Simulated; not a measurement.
# Puckered SnS monolayer in a perpendicular field, part 2 of 2

What dipole does a perpendicular field induce in the puckered SnS monolayer, and does the gap follow? A positive field points along +c.

Plane-wave DFT, PBE-D3(BJ), built-in PAW (set soft_1); PAW set soft_1.

So far. Step 2 (Relaxing the slab): The lattice constant a goes from 4.300 to 4.380 Å.

### 3. Atoms held, field 0

A sawtooth potential applies the field, turning back in the middle of the vacuum. With the dipole correction the typed value is the field outside the slab. The induced dipole is small, so the SCF threshold is tight.

The cell differs from the one that the last finished run ended in (c 36.238 → 20.948 Å).

The input, input.yaml:

```yaml
crystal:
  lattice:
    - [4.3802957635, 0.0, 0.0]
    - [0.0, 4.0553423173, 0.0]
    - [0.0, 0.0, 20.9482002742]
  atoms:
    - { symbol: Sn, position: [0.0492144008, 0.0, 0.4296311799] }
    - { symbol: S, position: [0.4507855992, 0.5, 0.4481944552] }
    - { symbol: S, position: [0.9507855992, 0.0, 0.5518055448] }
    - { symbol: Sn, position: [0.5492144008, 0.5, 0.5703688201] }
kpoints:
  mp_grid: { grid: [10, 12, 1] }
  band_path:
    path:
      - [0, 0, 0]
      - [0.5, 0, 0]
      - [0.5, 0.5, 0]
      - [0, 0, 0]
      - [0, 0.5, 0]
      - [0.5, 0.5, 0]
    npoints: 16
hamiltonian:
  xc: pbe
  dispersion: d3bj
  pseudopotentials: { kind: paw, paw: { folder: soft_1 } }
scf:
  occupations: { method: fermi_dirac, width: 0.02585 }
  convergence: { dr2_threshold: 1.0e-10 }
efield:
  axis: 3
  dipole_correction: true
  ramp_position: 0.97
  ramp_width: 0.06
  amplitude: 0
output:
  dos: { projected: true, e_range: [-6, 5] }
  write_potential: true
  write_density: true
  volumetric_format: npy
  elf: true
```

Run with:

```console
$ dft run input.yaml --threads 2 --pin off --max-ram 3072MiB --backend cpu --events-out ev --progress --plain --runs-dir out
```

Numbers of over 12 decimals in the logs are rounded to 6 here.

The program printed:

```text
[...]
Crystal: 4 atoms, lattice volume = 372.115 Å³
Basis set: ecut = 420 eV, 7249 PW (Γ)
Bands: 24, of which v1, the nominal top of the filled ones, is band 20 counted from 1 (19 counted from 0)
Symmetry: 2 space group operations
k-points: 42 of 120 (time reversal used)
[...]
SCF iter   1: F=—  HF=-13856.141606 eV  |F-HF|=—  |Δ(HF+E_count)|=         —  Δρ=1.98e-2  dr2=3.35e0  ethr=3.10e-3  p=0.000 e·Å  D=2.12e-14 V/Å  ΔV_dip=-0.00 eV  dr2_dipole=3.52e-11  V_vac-E_F(+/−)=5.33/5.33 eV  ⟨swp⟩=10.0  Hψ=6065  notcnv=0
efield: sawtooth ramp at fractional position 0.9700 (set: `efield.ramp_position`, or a place that a band, a saddle search or an elastic batch's reference lends), width 0.0600; the density the first Hamiltonian is built on has a dipole p = 0.000 e·Å; the dipole correction subtracts the counter field D = 2.12e-14 V/Å, which shifts the + side's vacuum level by -0.00 eV against the − side's; the planar-averaged density in the ramp window peaks in size at 1.2e-6 e/Å³
[...]
SCF iter   2: F=—  HF=-13855.297109 eV  |F-HF|=—  |Δ(HF+E_count)|=   8.44e-1  Δρ=9.15e-3  dr2=3.54e-1  ethr=3.10e-3  p=0.000 e·Å  D=1.95e-6 V/Å  ΔV_dip=-0.00 eV  dr2_dipole=8.56e-12  V_vac-E_F(+/−)=4.01/4.01 eV  ⟨swp⟩=3.0  Hψ=2094  notcnv=0
[...]
SCF iter  12: F=-13855.243999 eV  HF=-13855.243999 eV  |F-HF|=1.82e-12  |Δ(HF+E_count)|=  3.18e-10  Δρ=6.79e-8  dr2=1.63e-11  ethr=1.00e-12  p=0.000 e·Å  D=4.42e-8 V/Å  ΔV_dip=-0.00 eV  dr2_dipole=4.31e-14  V_vac-E_F(+/−)=3.90/3.90 eV  ⟨swp⟩=4.0  Hψ=3005  notcnv=0
SCF 1 converged in 12 iterations: F = -13855.243999 eV  dr2 = 1.63e-11
[...]
NSCF: frozen V_eff on 81 k-points
efield: sawtooth ramp at fractional position 0.9700 (kept from the solve that this one continues, or follows in the run), width 0.0600; the density the first Hamiltonian is built on has a dipole p = 0.000 e·Å; the dipole correction subtracts the counter field D = 4.42e-8 V/Å, which shifts the + side's vacuum level by -0.00 eV against the − side's; the planar-averaged density in the ramp window peaks in size at 1.2e-6 e/Å³
WARN: The output density's exchange-correlation potential varies sharply where the density is thin. Do not read a vacuum level from v_tot or v_xc, or from such a field of the output density. On a cell that repeats whose density bears no net charge and no dipole along the vacuum's axis use v_es (v_loc + v_h of the components); under efield.dipole_correction with no amplitude use v_es + v_field, which holds any externa [...]
SCF converged after 12 iterations
Free energy (F): -13855.243999 eV
[...]
Internal energy: -13855.243999 eV  (E = F + TS)
E sigma→0 (E₀):  -13855.243999 eV
Fermi energy:    -0.621244 eV
Dipole field:    D = 0.000000 V/Å  (p = 0.000001 e·Å, saw-weighted, corrected)
Work function:   Φ+ = 3.9038 eV   Φ− = 3.9038 eV
Levels:          The Fermi level and band energies are counted from a zero that moves with the ramp; work functions are not
[...]
--- Band table (eV; the first three rows and the last of 42) ---
  k-point 0: bands = [... 16 lower, -4.2692, -2.9839, -2.8951, -1.4496, 0.3425, 1.8839, 2.2849, 2.5545]
  k-point 1: bands = [... 16 lower, -4.2130, -2.9785, -2.7800, -1.4925, 0.4034, 2.0417, 2.2887, 2.3666]
  k-point 2: bands = [... 16 lower, -4.0602, -2.9461, -2.5190, -1.6214, 0.5826, 1.6832, 2.2918, 2.3382]
  k-point 41: bands = [... 16 lower, -4.4893, -4.4893, -2.7020, -2.7020, 2.1089, 2.1089, 2.9034, 2.9034]
```

Wall time 32 s (2 threads of Arm Neoverse V2, shared host); peak memory 0.77 GiB; 63 s of CPU time.

Numbers from this step:

- gap on the k-mesh: 1.657 eV
- dipole along the normal: 5.12e-7 e·Å
- gap along the path: 1.653 eV
- smallest direct gap along the path: 1.792 eV
- ionisation energy, upper face: 4.732 eV
- electron affinity, upper face: 3.080 eV
- gap, the smaller of path and mesh: 1.653 eV

Running mean over a fixed 2.8 Å (it still follows the layers) of the planar mean; the ramp of the sawtooth is left out. The electron's electrostatic potential energy less the Fermi level by z:

| z (Å) | electron's electrostatic potential energy less the Fermi level (eV) |
| --- | --- |
| 3.0 | 3.90 |
| 3.5 | 3.90 |
| 4.0 | 3.90 |
| 4.5 | 3.90 |
| 5.0 | 3.90 |
| 5.5 | 3.89 |
| 6.0 | 3.84 |
| 6.5 | 3.66 |
| 7.0 | 2.97 |
| 7.5 | 1.45 |
| 8.0 | -0.678 |
| 8.5 | -2.66 |
| 9.0 | -3.39 |
| 9.5 | -3.58 |
| 10.0 | -4.07 |
| 10.5 | -4.48 |
| 11.0 | -4.00 |
| 11.5 | -3.56 |
| 12.0 | -3.35 |
| 12.5 | -2.52 |
| 13.0 | -0.442 |
| 13.5 | 1.64 |
| 14.0 | 3.08 |
| 14.5 | 3.70 |
| 15.0 | 3.85 |
| 15.5 | 3.89 |
| 16.0 | 3.90 |
| 16.5 | 3.90 |
| 17.0 | 3.90 |
| 17.5 | 3.90 |
| 18.0 | 3.90 |

The density of states has structure finer than the step of the table below, so its rows give means over 0.25 eV, whole bins alone (the curve runs from -6 to 2.16 eV). Peaks (eV: height): -3.740: 6.26, -2.690: 4.07, -2.530: 7.94, -1.450: 6.06, -1.180: 6.77, 1.550: 4.38, 1.800: 3.05.

The density of states by energy, zero at the Fermi level of the run, which the smearing sets inside the gap; means over each step:

| energy (eV) | density of states (states/eV a cell) |
| --- | --- |
| -5.75 | 0.407 |
| -5.50 | 0.329 |
| -5.25 | 0.269 |
| -5.00 | 0.386 |
| -4.75 | 1.67 |
| -4.50 | 1.46 |
| -4.25 | 2.46 |
| -4.00 | 2.90 |
| -3.75 | 4.80 |
| -3.50 | 3.52 |
| -3.25 | 2.66 |
| -3.00 | 2.94 |
| -2.75 | 3.59 |
| -2.50 | 4.90 |
| -2.25 | 2.10 |
| -2.00 | 2.39 |
| -1.75 | 2.28 |
| -1.50 | 4.28 |
| -1.25 | 3.80 |
| -1.00 | 1.84 |
| -0.75 | 0.0799 |
| -0.50 | 0 |
| -0.25 | 0 |
| 0.00 | 0 |
| 0.25 | 0 |
| 0.50 | 0 |
| 0.75 | 0.0121 |
| 1.00 | 0.932 |
| 1.25 | 2.84 |
| 1.50 | 3.68 |
| 1.75 | 2.50 |
| 2.00 | 2.06 |

Projected DOS per atom over height of the atomic layer and energy from the Fermi level. Layers: SnS SnS from below.

Ten even steps from '0' (0.00 states/eV) to '9' (1.05 states/eV), each cell a mean:
```
44
66
66
00
00
00
00
00
44
99
66
55
99
77
66
99
88
44
33
00
00
11
```
Columns: height of the atomic layer (Å) from 9.19 to 11.8; rows upwards: energy from the Fermi level (eV) from -5.96 to 2.14.

Electronic bands along the path, in eV, zero at the Fermi level of the run, which the smearing sets inside the gap:

| point | band 17 | band 18 | band 19 | band 20 | band 21 | band 22 | band 23 | band 24 |
| --- | --- | --- | --- | --- | --- | --- | --- | --- |
| Γ | -3.65 | -2.36 | -2.27 | -0.83 | 0.96 | 2.51 | 2.91 | 3.18 |
| halfway | -3.09 | -2.30 | -1.33 | -1.27 | 1.54 | 1.55 | 2.52 | 2.81 |
| X | -2.61 | -2.61 | -1.18 | -1.18 | 1.27 | 1.27 | 2.56 | 2.56 |
| halfway | -2.92 | -2.92 | -1.79 | -1.79 | 2.03 | 2.03 | 3.17 | 3.17 |
| S | -3.87 | -3.87 | -2.08 | -2.08 | 2.73 | 2.73 | 3.52 | 3.52 |
| halfway | -3.13 | -2.30 | -1.87 | -1.16 | 1.43 | 2.28 | 2.28 | 3.29 |
| Γ | -3.65 | -2.36 | -2.27 | -0.83 | 0.96 | 2.51 | 2.91 | 3.18 |
| halfway | -3.21 | -2.29 | -1.58 | -1.20 | 1.49 | 1.58 | 2.61 | 2.87 |
| Y | -2.54 | -2.54 | -1.44 | -1.44 | 1.11 | 1.11 | 2.23 | 2.23 |
| halfway | -3.06 | -3.06 | -1.90 | -1.90 | 1.83 | 1.83 | 3.07 | 3.07 |
| S | -3.87 | -3.87 | -2.08 | -2.08 | 2.73 | 2.73 | 3.52 | 3.52 |

Electrostatic potential energy in the ca plane at fractional y = 0.000, with atoms of Sn and S within 0.2 Å of it. With pseudopotentials it is smooth inside the atoms' cores, unlike the true potential.

Ten even steps from '0' (-30 eV) to '9' (3 eV), each cell a mean:
```
99999999999999999985033047500005999999999999
99999999999999999997421478710017999999999999
99999999999999999999877889864368999999999999
99999999999999999999999999998889999999999999
99999999999999999999999999999999999999999999
99999999999999999999999999999999999999999999
99999999999999999999999999999999999999999999
99999999999999999999887899999999999999999999
99999999999999999998533579999999999999999999
99999999999999999985112158987789999999999999
99999999999999999983288227841148999999999999
99999999999999999983299327600006999999999999
```
Columns run along c (16.0 Å, from fractional 0.06 to 0.82 of the cell; values clipped at the 3rd and 97th percentile), rows up along a (4.4 Å). Atoms in or near the plane, at fractional coordinates: Sn at (0.43, 0.05), S at (0.55, 0.95).

ELF in the ca plane at fractional y = 0.000, with atoms of Sn and S within 0.2 Å of it. It is the smooth field of the valence electrons, not physical close to the nuclei.

Ten even steps from '0' (0.00) to '9' (0.90), each cell a mean:
```
00000000000002589985311236970069841000000000
00000000000001368997533325885588631000000000
00000000000000124677643223788887410000000000
00000000000000001233322101467764100000000000
00000000000000000000000000123321000000000000
00000000000000000000000000000100000000000000
00000000000000000000011000000000000000000000
00000000000000000122222110001110000000000000
00000000000000023554332211245653100000000000
00000000000001257875311222578997410000000000
00000000000002479974100124898999741000000000
00000000000012589974100025983389852000000000
```
Columns run along c (16.0 Å, from fractional 0.06 to 0.82 of the cell), rows up along a (4.4 Å). Atoms in or near the plane, at fractional coordinates: Sn at (0.43, 0.05), S at (0.55, 0.95).

Valence density in the ca plane at fractional y = 0.000, with atoms of Sn and S within 0.2 Å of it. It is the smooth field of the valence electrons, not physical close to the nuclei.

Ten steps, logarithmic in the rise over the least value, from '0' (0 e/Å³) to '9' (10 e/Å³), each cell a mean:
```
00000000000000000023688633453354200000000000
00000000000000000012355322355553100000000000
00000000000000000001222211234442100000000000
00000000000000000000111101123321000000000000
00000000000000000000000000011111000000000000
00000000000000000000000000000000000000000000
00000000000000000000011100000000000000000000
00000000000000000001111110000100000000000000
00000000000000000011344311111111000000000000
00000000000000000013577632233332100000000000
00000000000000000124799843345543100000000000
00000000000000000124899843454454200000000000
```
Columns run along c (16.0 Å, from fractional 0.06 to 0.82 of the cell), rows up along a (4.4 Å). Atoms in or near the plane, at fractional coordinates: Sn at (0.43, 0.05), S at (0.55, 0.95).

The gap is 1.65 eV, with the valence edge 4.73 eV and the conduction edge 3.08 eV under the upper vacuum level.

### 4. Single point, field 0.1 V/Å

input.yaml, as its differences from that of step 3:

```diff
@@ -31,7 +31,6 @@
   dipole_correction: true
-  ramp_position: 0.97
-  ramp_width: 0.06
-  amplitude: 0
+  ramp_position: 0.9566
+  ramp_width: 0.0869
+  amplitude: 0.1
 output:
-  dos: { projected: true, e_range: [-6, 5] }
   write_potential: true
@@ -39,2 +38 @@
   volumetric_format: npy
-  elf: true
```

The program printed:

```text
[...]
Crystal: 4 atoms, lattice volume = 372.115 Å³
Basis set: ecut = 420 eV, 7249 PW (Γ)
Bands: 24, of which v1, the nominal top of the filled ones, is band 20 counted from 1 (19 counted from 0)
Symmetry: 2 space group operations
k-points: 42 of 120 (time reversal used)
[...]
--- Band table (eV; the first three rows and the last of 42) ---
  k-point 0: bands = [... 16 lower, -4.2700, -2.9847, -2.8958, -1.4504, 0.3395, 1.8825, 2.2684, 2.5301]
  k-point 1: bands = [... 16 lower, -4.2138, -2.9792, -2.7807, -1.4932, 0.4005, 2.0398, 2.2854, 2.3478]
  k-point 2: bands = [... 16 lower, -4.0610, -2.9468, -2.5198, -1.6221, 0.5797, 1.6824, 2.2836, 2.3404]
  k-point 41: bands = [... 16 lower, -4.4907, -4.4894, -2.7073, -2.6982, 2.0930, 2.1224, 2.8948, 2.9100]
[key lines of the parts left out:]
SCF converged after 12 iterations
Free energy (F): -13855.246659 eV
Fermi energy:    -0.622083 eV
Dipole field:    D = 0.025865 V/Å  (p = 0.053190 e·Å, saw-weighted, corrected)
```

The job ended after 31 s (2 threads; peak memory 0.73 GiB).

The dipole is 0.0532 e·Å, and the gap 1.652 eV.

### 5. Atoms held, field -0.1 V/Å

input.yaml, as its differences from that of step 4:

```diff
@@ -33,3 +33,3 @@
   ramp_width: 0.0869
-  amplitude: 0.1
+  amplitude: -0.1
 output:
```

The program printed:

```text
[...]
Crystal: 4 atoms, lattice volume = 372.115 Å³
Basis set: ecut = 420 eV, 7249 PW (Γ)
Bands: 24, of which v1, the nominal top of the filled ones, is band 20 counted from 1 (19 counted from 0)
Symmetry: 2 space group operations
k-points: 42 of 120 (time reversal used)
[...]
--- Band table (eV; the first three rows and the last of 42) ---
  k-point 0: bands = [... 16 lower, -4.2698, -2.9845, -2.8957, -1.4502, 0.3396, 1.8827, 2.2686, 2.5302]
  k-point 1: bands = [... 16 lower, -4.2136, -2.9791, -2.7806, -1.4931, 0.4007, 2.0400, 2.2856, 2.3479]
  k-point 2: bands = [... 16 lower, -4.0608, -2.9467, -2.5196, -1.6219, 0.5799, 1.6825, 2.2838, 2.3405]
  k-point 41: bands = [... 16 lower, -4.4905, -4.4892, -2.7071, -2.6980, 2.0931, 2.1225, 2.8950, 2.9101]
[key lines of the parts left out:]
SCF converged after 12 iterations
Free energy (F): -13855.246659 eV
Fermi energy:    -0.621928 eV
Dipole field:    D = -0.025865 V/Å  (p = -0.053189 e·Å, saw-weighted, corrected)
```

Elapsed: 32 s, on 2 threads; peak memory 0.73 GiB.

The dipole is -0.0532 e·Å, and the gap 1.652 eV.

### 6. Response, atoms held

This step: plane-wave DFT, PBE-D3(BJ), built-in PAW (set soft_1); response to a field along the normal, atoms held; PAW set soft_1.

The dipoles give the slope, and the difference of two potentials shows where the field is screened.

This step gave:

```
equivalent conductor thickness p/(ε₀AE) : 5.418 Å
distance between the outer atoms        : 2.948 Å
```

Table of dipole of the cell by applied field:

| applied field (V/Å) | dipole of the cell (e·Å) |
| --- | --- |
| -0.1000 | -0.0532 |
| 0.0000 | 5.1e-7 |
| 0.1000 | 0.0532 |

Local field over the applied field, running mean. From the potentials at -0.1 and 0.1 V/Å; running mean over 2.5 Å. Local field over applied field against z:

| z (Å) | local field over applied field |
| --- | --- |
| 4.07 | 0.999 |
| 4.36 | 0.998 |
| 4.80 | 0.995 |
| 5.09 | 0.991 |
| 5.53 | 0.978 |
| 5.82 | 0.962 |
| 6.11 | 0.936 |
| 6.55 | 0.868 |
| 6.84 | 0.797 |
| 7.13 | 0.707 |
| 7.56 | 0.549 |
| 7.86 | 0.440 |
| 8.29 | 0.296 |
| 8.58 | 0.217 |
| 8.87 | 0.151 |
| 9.31 | 0.0806 |
| 9.60 | 0.0603 |
| 9.89 | 0.0600 |
| 10.33 | 0.0742 |
| 10.62 | 0.0742 |
| 11.06 | 0.0600 |
| 11.35 | 0.0603 |
| 11.64 | 0.0805 |
| 12.07 | 0.151 |
| 12.37 | 0.217 |
| 12.66 | 0.296 |
| 13.09 | 0.440 |
| 13.38 | 0.549 |
| 13.82 | 0.707 |
| 14.11 | 0.797 |
| 14.40 | 0.868 |
| 14.84 | 0.936 |
| 15.13 | 0.962 |
| 15.42 | 0.978 |
| 15.86 | 0.991 |
| 16.15 | 0.995 |
| 16.58 | 0.998 |
| 16.87 | 0.999 |

Electrons, planar mean, per unit field. Induced electron density against z:

z (Å), induced electron density (e/Å³ per V/Å) and a bar from the least value:
```
     4.07    0.00000 ###############
     4.36    0.00001 ###############
     4.80    0.00002 ###############
     5.09    0.00004 ###############
     5.53    0.00010 ###############
     5.82    0.00018 ################
     6.11    0.00032 ################
     6.55    0.00070 ##################
     6.84    0.00115 ####################
     7.13    0.00181 #######################
     7.56    0.00303 ############################
     7.86    0.00357 ##############################
     8.29    0.00277 ###########################
     8.58    0.00160 ######################
     8.87    0.00039 #################
     9.31   -0.00129 ##########
     9.60   -0.00056 #############
     9.89    0.00075 ##################
    10.33    0.00041 #################
    10.62   -0.00041 #############
    11.06   -0.00075 ############
    11.35    0.00056 #################
    11.64    0.00129 ####################
    12.07   -0.00039 #############
    12.37   -0.00160 ########
    12.66   -0.00277 ###
    13.09   -0.00357 
    13.38   -0.00303 ##
    13.82   -0.00181 #######
    14.11   -0.00115 ##########
    14.40   -0.00070 ############
    14.84   -0.00032 ##############
    15.13   -0.00018 ##############
    15.42   -0.00010 ###############
    15.86   -0.00004 ###############
    16.15   -0.00002 ###############
    16.58   -0.00001 ###############
    16.87    0.00000 ###############
```

The smaller of the gaps on the path and on the k-mesh, counted as 0 under 0.03 eV. The gap stays at 1.65 eV for applied field from -0.1 to 0.1 V/Å.

By hand: between -0.1 and 0.1 V/Å the dipole changes by 0.1064 e·Å, a slope of 0.5319 e·Å²/V. A perfect conductor of thickness t has p = ε₀AEt, so t = 180.95 × 0.5319 / 17.764 = 5.42 Å (e/ε₀ = 180.95 V·Å, A in Å²).

The induced dipole is that of a conductor 5.42 Å thick.

### 7. Results

- gap without field: 1.65 eV
- ionisation energy, upper face: 4.73 eV
- electron affinity, upper face: 3.08 eV
- equivalent conductor thickness, atoms held: 5.42 Å

In words: The induced dipole equals that of a perfect conductor 5.42 Å thick, while the outer atoms lie 2.95 Å apart; an out-of-plane ε follows only once a thickness t is chosen, by 1 − 1/ε = 5.42 Å / t. The gap stays within 0.01 eV of 1.65 eV over the fields run, up to 0.1 V/Å in size. Semilocal functionals give gaps that are too small, and excitons are not included. Spin-orbit coupling is left out, which matters for the bands of elements this heavy.

[Logs are printed without paths, hosts, clocks, repeated set-up lines and the standing remarks that a program may print on its own settings, such as how far it seeks lower states.]

[Hosts, paths, dates, database ids (printed as entryN), source tags and the programs' standing remarks are cut or masked in the printed files.]

[Maps of the electrostatic potential energy from the program leave out the sawtooth potential of an applied field or a dipole correction, so their vacuum need not be flat; planar profiles and work functions include it.]
